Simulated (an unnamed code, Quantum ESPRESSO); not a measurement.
# Ca(100), 5 layers: capacitance across a vacuum gap, part 5 of 6

Aim: potential against charge for Ca(100), 5 layers facing a metal electrode, and the capacitance that follows.

Quantum ESPRESSO 7.5; plane-wave DFT, PBEsol, GBRV ultrasoft pseudopotentials; geometry by the unnamed code with PAW datasets.

So far. Step 8 (SCF with pw.x: charge 0.0934 e): Gauss's law asks for a slope of 180.95 q/A = 1.086 eV/Å in the gap; the run gives 1.086. Step 10 (SCF with pw.x: constant Fermi level -5.5 eV): Gauss's law asks for a slope of 180.95 q/A = 0.698 eV/Å in the gap; the run gives 0.699.

### Step 11. Ground state: constant Fermi level -3.0 eV

File mu1.in:

```
&control
  prefix = 'mu1'
  outdir = './out'
  pseudo_dir = './pseudo'
  calculation = 'scf'
  tprnfor = .true.
/
&system
  ibrav = 0
  nat = 5
  ntyp = 1
  ecutwfc = 40
  ecutrho = 200
  occupations = 'smearing'
  smearing = 'mv'
  degauss = 0.02
  assume_isolated = 'esm'
  esm_bc = 'bc3'
  lgcscf = .true.
  gcscf_mu = -3.0
  gcscf_conv_thr = 0.001
/
&electrons
  conv_thr = 1e-09
  mixing_beta = 0.2
  electron_maxstep = 160
  mixing_mode = 'TF'
  diagonalization = 'rmm-davidson'
  diago_rmm_conv = .false.
  diago_full_acc = .true.
/
ATOMIC_SPECIES
  Ca  40.0780  ca_pbesol_v1.uspp.F.UPF
CELL_PARAMETERS angstrom
  3.94565583900000 0.00000000000000 0.00000000000000
  0.00000000000000 3.94565583900000 0.00000000000000
  0.00000000000000 0.00000000000000 26.16000000000000
ATOMIC_POSITIONS crystal
  Ca  0.000000000000 0.000000000000 -0.151932552594
  Ca  0.500000000000 0.500000000000 -0.045281176394
  Ca  0.000000000000 0.000000000000 0.061370199706
  Ca  0.500000000000 0.500000000000 0.165391754306
  Ca  -0.000000000000 0.000000000000 0.266611451677
K_POINTS automatic
  8 8 1 0 0 0
```

Run with:

```sh
> OMP_NUM_THREADS=1 mpirun -n 4 pw.x -nk 4 -in mu1.in > mu1.out
```

What it wrote:

```text
[banner, memory and clock lines left out]
Program PWSCF v.7.5 starts
[...]
Message from routine iosys:
[...]
Message from routine setup:
[...]
number of electrons       =        50.00
     number of Kohn-Sham states=           30
     kinetic-energy cutoff     =      40.0000  Ry
     charge density cutoff     =     200.0000  Ry
[...]
number of k points=    15  Marzari-Vanderbilt smearing, width (Ry)=  0.0200
[...]
Dense  grid:   131387 G-vectors     FFT dimensions: (  36,  36, 225)
[...]
negative rho (up, down):  1.854E-05 0.000E+00
     Starting wfcs are   50 randomized atomic wfcs
[...]
estimated scf accuracy    <       0.02887588 Ry
[...]
the Fermi energy          =      -4.90520515 eV
[...]
negative rho (up, down):  9.775E-07 0.000E+00
[...]
estimated scf accuracy    <       0.02043636 Ry
[...]
the Fermi energy          =      -2.87536763 eV
[...]
negative rho (up, down):  1.467E-06 0.000E+00
[...]
estimated scf accuracy    <       0.01671089 Ry
[...]
the Fermi energy          =      -3.47299499 eV
[...]
negative rho (up, down):  1.844E-06 0.000E+00
[...]
estimated scf accuracy    <       0.00591290 Ry
[...]
the Fermi energy          =      -2.88477324 eV
[...]
negative rho (up, down):  8.433E-07 0.000E+00
[...]
estimated scf accuracy    <       0.00368107 Ry
[...]
the Fermi energy          =      -2.91314659 eV
[...]
negative rho (up, down):  2.580E-07 0.000E+00
[...]
estimated scf accuracy    <       0.00091630 Ry
[...]
the Fermi energy          =      -2.85277764 eV
[...]
negative rho (up, down):  5.533E-08 0.000E+00
[...]
estimated scf accuracy    <       0.00051949 Ry
[...]
the Fermi energy          =      -3.00582074 eV
[...]
estimated scf accuracy    <       0.00028584 Ry
[...]
the Fermi energy          =      -2.97448395 eV
[...]
estimated scf accuracy    <       0.00008517 Ry
[...]
the Fermi energy          =      -2.97082131 eV
[...]
estimated scf accuracy    <       0.00003318 Ry
[...]
the Fermi energy          =      -2.96222762 eV
[...]
estimated scf accuracy    <       0.00003095 Ry
[...]
the Fermi energy          =      -2.97595805 eV
[...]
estimated scf accuracy    <       0.00000700 Ry
[...]
the Fermi energy          =      -2.98123959 eV
[...]
estimated scf accuracy    <       0.00000385 Ry
[...]
the Fermi energy          =      -2.97896998 eV
[...]
estimated scf accuracy    <       0.00000291 Ry
[...]
the Fermi energy          =      -2.98179551 eV
[...]
estimated scf accuracy    <       0.00000197 Ry
[...]
the Fermi energy          =      -2.98482858 eV
[...]
estimated scf accuracy    <       0.00000082 Ry
[...]
the Fermi energy          =      -2.98949525 eV
[...]
estimated scf accuracy    <       0.00000043 Ry
[...]
the Fermi energy          =      -2.99200951 eV
[...]
estimated scf accuracy    <       0.00000033 Ry
[...]
the Fermi energy          =      -2.99348220 eV
[...]
estimated scf accuracy    <       0.00000022 Ry
[...]
the Fermi energy          =      -2.99575687 eV
[...]
estimated scf accuracy    <       0.00000009 Ry
[...]
the Fermi energy          =      -2.99737670 eV
[...]
estimated scf accuracy    <       0.00000007 Ry
[...]
the Fermi energy          =      -2.99767564 eV
[...]
estimated scf accuracy    <       0.00000006 Ry
[...]
the Fermi energy          =      -2.99879702 eV
[...]
estimated scf accuracy    <       0.00000003 Ry
[...]
the Fermi energy          =      -2.99962613 eV
[...]
estimated scf accuracy    <       0.00000002 Ry
[...]
the Fermi energy          =      -2.99977244 eV
[...]
negative rho (up, down):  5.789E-08 0.000E+00
[...]
estimated scf accuracy    <       0.00000001 Ry
[...]
the Fermi energy          =      -2.99979975 eV
[...]
negative rho (up, down):  6.121E-07 0.000E+00
[...]
estimated scf accuracy    <          5.2E-09 Ry
[...]
the Fermi energy          =      -3.00001053 eV
[...]
negative rho (up, down):  1.269E-06 0.000E+00
[...]
estimated scf accuracy    <          3.6E-09 Ry
[...]
the Fermi energy          =      -3.00001303 eV
[...]
negative rho (up, down):  3.575E-06 0.000E+00
[...]
estimated scf accuracy    <          1.4E-09 Ry
[...]
the Fermi energy          =      -3.00001326 eV
[...]
negative rho (up, down):  4.245E-06 0.000E+00
[...]
estimated scf accuracy    <          1.1E-09 Ry
[...]
the Fermi energy          =      -2.99999229 eV
[...]
negative rho (up, down):  7.717E-06 0.000E+00
[...]
the Fermi energy is    -3.0000 ev
!    total energy              =    -374.14930323 Ry
     estimated scf accuracy    <          6.2E-10 Ry
!    total charge of GC-SCF    =       0.00475546 e
     smearing contrib. (-TS)   =      -0.00168691 Ry
     internal energy E=F+TS    =    -374.14761632 Ry
[...]
one-electron contribution =  -20015.17179941 Ry
     hartree contribution      =    9994.06214652 Ry
     xc contribution           =     -58.04575841 Ry
     ewald contribution        =    9705.00884354 Ry
[...]
convergence has been achieved in  30 iterations
     negative rho (up, down):  7.717E-06 0.000E+00
[...]
Total force =     0.008329     Total SCF correction =     0.000408
[...]
```

Read from the output:

- Fermi energy: -3 eV
- charge found by GC-SCF: 0.004755 e
- vacuum line at the lower end of the cell, over the Fermi level: 2.828 eV
- slope of the potential above: 0.05625 eV/Å
- vacuum line at the upper end of the cell, over the Fermi level: 3.000 eV

Gauss's law asks for a slope of 180.95 q/A = 0.055 eV/Å in the gap; the run gives 0.056.

### Step 12. Ground state: between two electrodes with a field of 0.004 Ry/bohr

bc2 puts electrodes at both ends of the cell; esm_efield times the cell length sets the bias between them, and the slab stays neutral.

File bc2.in:

```
&control
  prefix = 'bc2'
  outdir = './out'
  pseudo_dir = './pseudo'
  calculation = 'scf'
  tprnfor = .true.
/
&system
  ibrav = 0
  nat = 5
  ntyp = 1
  ecutwfc = 40
  ecutrho = 200
  occupations = 'smearing'
  smearing = 'mv'
  degauss = 0.02
  assume_isolated = 'esm'
  esm_bc = 'bc2'
  esm_efield = 0.004
/
&electrons
  conv_thr = 1e-07
  mixing_beta = 0.4
  electron_maxstep = 120
  mixing_mode = 'local-TF'
/
ATOMIC_SPECIES
  Ca  40.0780  ca_pbesol_v1.uspp.F.UPF
CELL_PARAMETERS angstrom
  3.94565583900000 0.00000000000000 0.00000000000000
  0.00000000000000 3.94565583900000 0.00000000000000
  0.00000000000000 0.00000000000000 26.16000000000000
ATOMIC_POSITIONS crystal
  Ca  0.000000000000 0.000000000000 -0.209272002135
  Ca  0.500000000000 0.500000000000 -0.102620625935
  Ca  0.000000000000 0.000000000000 0.004030750165
  Ca  0.500000000000 0.500000000000 0.108052304765
  Ca  -0.000000000000 0.000000000000 0.209272002135
K_POINTS automatic
  8 8 1 0 0 0
```

Run with:

```sh
> OMP_NUM_THREADS=1 mpirun -n 4 pw.x -nk 4 -in bc2.in > bc2.out
```

What it wrote:

```text
[banner, memory and clock lines left out]
Program PWSCF v.7.5 starts
[citation notice left out]

[...]
Message from routine setup:
[...]
bravais-lattice index     =            0
     lattice parameter (alat)  =       7.4562  a.u.
     unit-cell volume          =    2748.3545 (a.u.)^3
     number of atoms/cell      =            5
     number of atomic types    =            1
     number of electrons       =        50.00
     number of Kohn-Sham states=           30
     kinetic-energy cutoff     =      40.0000  Ry
     charge density cutoff     =     200.0000  Ry
     scf convergence threshold =      1.0E-07
     mixing beta               =       0.4000
     number of iterations used =            8  local-TF  mixing
     Exchange-correlation= SLA  PW   PSX  PSC
                           (   1   4  10   8   0   0   0)

     Effective Screening Medium Method
     Boundary Conditions: Metal-Slab-Metal
     total charge in unit cell        =   0.0000
     field strength                   =   0.0040 Ry/a.u.
     grid points for fit at edges     =        4

[...]
PseudoPot. # 1 for Ca read from file:
     ./pseudo/ca_pbesol_v1.uspp.F.UPF
     Pseudo is Ultrasoft + core correction, Zval = 10.0
     Generated by new atomic code, or converted to UPF format
     Using radial grid of  845 points,  6 beta functions with:
                l(1) =   0
                l(2) =   0
                l(3) =   1
                l(4) =   1
                l(5) =   2
                l(6) =   2
     Q(r) pseudized with  8 coefficients,  rinner =    1.500   1.500   1.500
                                                       1.500   1.500

     atomic species   valence    mass     pseudopotential
     Ca               10.00    40.07800     Ca( 1.00)

      8 Sym. Ops. (no inversion) found

[...]
number of k points=    15  Marzari-Vanderbilt smearing, width (Ry)=  0.0200
[...]
Dense  grid:   131387 G-vectors     FFT dimensions: (  36,  36, 225)

     Smooth grid:    93779 G-vectors     FFT dimensions: (  32,  32, 200)

     Initial potential from superposition of free atoms

     starting charge      49.9741, renormalised to      50.0000

     negative rho (up, down):  1.861E-05 0.000E+00
     Starting wfcs are   50 randomized atomic wfcs

     Self-consistent Calculation

     iteration #  1     ecut=    40.00 Ry     beta= 0.40
     Davidson diagonalization with overlap
     ethr =  1.00E-02,  avg # of iterations =  1.0

     total energy              =    -373.93383374 Ry
     estimated scf accuracy    <       1.64547512 Ry

     iteration #  2     ecut=    40.00 Ry     beta= 0.40
[...]
total energy              =    -373.92795241 Ry
     estimated scf accuracy    <       0.62328803 Ry

     iteration #  3     ecut=    40.00 Ry     beta= 0.40
[...]
total energy              =    -374.06042658 Ry
     estimated scf accuracy    <       0.30338816 Ry

     iteration #  4     ecut=    40.00 Ry     beta= 0.40
[...]
total energy              =    -374.09468572 Ry
     estimated scf accuracy    <       0.21002479 Ry

     iteration #  5     ecut=    40.00 Ry     beta= 0.40
[...]
total energy              =    -374.07463180 Ry
     estimated scf accuracy    <       0.13114595 Ry

     iteration #  6     ecut=    40.00 Ry     beta= 0.40
[...]
c_bands:  2 eigenvalues not converged
     c_bands:  4 eigenvalues not converged
     c_bands:  2 eigenvalues not converged
     c_bands:  2 eigenvalues not converged
[...]
total energy              =    -374.07621665 Ry
     estimated scf accuracy    <       0.52336375 Ry

[...]
iteration # 33     ecut=    40.00 Ry     beta= 0.40
[...]
negative rho (up, down):  1.032E-05 0.000E+00

[...]
total energy              =    -374.14890795 Ry
     estimated scf accuracy    <       0.00000076 Ry

     iteration # 34     ecut=    40.00 Ry     beta= 0.40
[...]
c_bands:  1 eigenvalues not converged
[...]
negative rho (up, down):  9.416E-06 0.000E+00

[...]
total energy              =    -374.14890289 Ry
     estimated scf accuracy    <       0.00000112 Ry

     iteration # 35     ecut=    40.00 Ry     beta= 0.40
[...]
negative rho (up, down):  6.722E-06 0.000E+00

[...]
total energy              =    -374.14890721 Ry
     estimated scf accuracy    <       0.00000014 Ry

     iteration # 36     ecut=    40.00 Ry     beta= 0.40
[...]
negative rho (up, down):  6.406E-06 0.000E+00

[...]
End of self-consistent calculation

          k = 0.0000 0.0000 0.0000 ( 11803 PWs)   bands (ev):

   -44.0186 -43.9284 -43.3743 -43.3541 -43.2509 -25.1111 -25.0245 -25.0059
   -25.0059 -24.9210 -24.9210 -24.4647 -24.4054 -24.4054 -24.3996 -24.3748
   -24.3748 -24.3139 -24.2785 -24.2785  -5.3372  -4.8932  -4.1546  -3.2249
    -2.3550  -1.1011  -0.9109  -0.9026  -0.7591  -0.3654

          k = 0.0000 0.1250 0.0000 ( 11787 PWs)   bands (ev):

   -44.0180 -43.9279 -43.3736 -43.3536 -43.2503 -25.1101 -25.0235 -25.0154
   -25.0051 -24.9308 -24.9202 -24.4626 -24.4209 -24.4037 -24.3946 -24.3846
   -24.3746 -24.3130 -24.2877 -24.2780  -5.1654  -4.7270  -3.9963  -3.0756
    -2.2144  -1.0268  -0.9314  -0.8333  -0.7763  -0.4065

[...]
the Fermi energy is    -1.4902 ev

!    total energy              =    -374.14890791 Ry
     estimated scf accuracy    <       0.00000007 Ry
     smearing contrib. (-TS)   =      -0.00169038 Ry
     internal energy E=F+TS    =    -374.14721752 Ry

     The total energy is F=E-TS. E is the sum of the following terms:
     one-electron contribution =   -9352.40873430 Ry
     hartree contribution      =    4665.45039646 Ry
     xc contribution           =     -58.04651475 Ry
     ewald contribution        =    4370.85763506 Ry

     convergence has been achieved in  36 iterations

     negative rho (up, down):  6.406E-06 0.000E+00

     Forces acting on atoms (cartesian axes, Ry/au):

     atom    1 type  1   force =     0.00000000    0.00000000    0.00744556
     atom    2 type  1   force =     0.00000000    0.00000000   -0.00284958
     atom    3 type  1   force =     0.00000000    0.00000000   -0.00189048
     atom    4 type  1   force =     0.00000000    0.00000000   -0.00048778
     atom    5 type  1   force =     0.00000000    0.00000000   -0.00220401

     Total force =     0.008499     Total SCF correction =     0.000634

[...]
```

Numbers from this step:

| Property | Result |
| --- | --- |
| Fermi energy | -1.490 eV |
| slope of the potential below | -0.2610 eV/Å |
| vacuum line at the lower end of the cell, over the Fermi level | 4.182 eV |
| slope of the potential above | -0.2564 eV/Å |
| vacuum line at the upper end of the cell, over the Fermi level | 1.495 eV |

Electrostatic potential energy of an electron; zero at the Fermi level. The potential energy, planar mean by z:

z (Å), potential energy, planar mean (eV) and a bar from the least value:
```
    -13.0       4.16 ##############################
    -12.5       4.03 ##############################
    -12.0       3.90 #############################
    -11.5       3.77 #############################
    -11.0       3.64 #############################
    -10.5       3.51 #############################
    -10.0       3.38 ############################
     -9.5       3.24 ############################
     -9.0       3.10 ############################
     -8.5       2.93 ###########################
     -8.0       2.68 ###########################
     -7.5       2.26 ##########################
     -7.0       1.42 ########################
     -6.5      -0.24 ####################
     -6.0      -4.72 ##########
     -5.5      -9.41 
     -5.0      -5.01 ##########
     -4.5      -0.11 #####################
     -4.0       0.86 #######################
     -3.5      -0.95 ###################
     -3.0      -6.88 ######
     -2.5      -8.27 ###
     -2.0      -2.21 ################
     -1.5       0.60 ######################
     -1.0       0.40 ######################
     -0.5      -3.16 ##############
      0.0      -8.85 #
      0.5      -5.98 ########
      1.0      -0.59 ####################
      1.5       0.64 ######################
      2.0      -0.95 ###################
      2.5      -6.72 ######
      3.0      -8.28 ###
      3.5      -2.32 ################
      4.0       0.39 ######################
      4.5      -0.28 ####################
      5.0      -5.04 ##########
      5.5      -9.37 
      6.0      -4.64 ###########
      6.5      -0.16 ####################
      7.0       1.48 ########################
      7.5       2.22 ##########################
      8.0       2.50 ##########################
      8.5       2.55 ##########################
      9.0       2.50 ##########################
      9.5       2.40 ##########################
     10.0       2.28 ##########################
     10.5       2.16 ##########################
     11.0       2.03 #########################
     11.5       1.90 #########################
     12.0       1.77 #########################
     12.5       1.64 ########################
     13.0       1.51 ########################
```

The set field of 0.103 V/Å over 26.2 Å is a bias of 2.69 V; the two ends of the cell differ by 2.69 eV. The slope in the vacuum is 0.256 eV/Å in size, more than the set field, because the slab carries little of the drop.

(Continued in part 6 of 6.)

[Logs are printed without paths, hosts, clocks, repeated set-up lines and the standing remarks that a program may print on its own settings, such as how far it seeks lower states.]

[Hosts, paths, dates, database ids (printed as entryN), source tags and the programs' standing remarks are cut or masked in the printed files.]

[Maps of the electrostatic potential energy from the unnamed code leave out the sawtooth potential of an applied field or a dipole correction, so their vacuum need not be flat; planar profiles and work functions include it.]
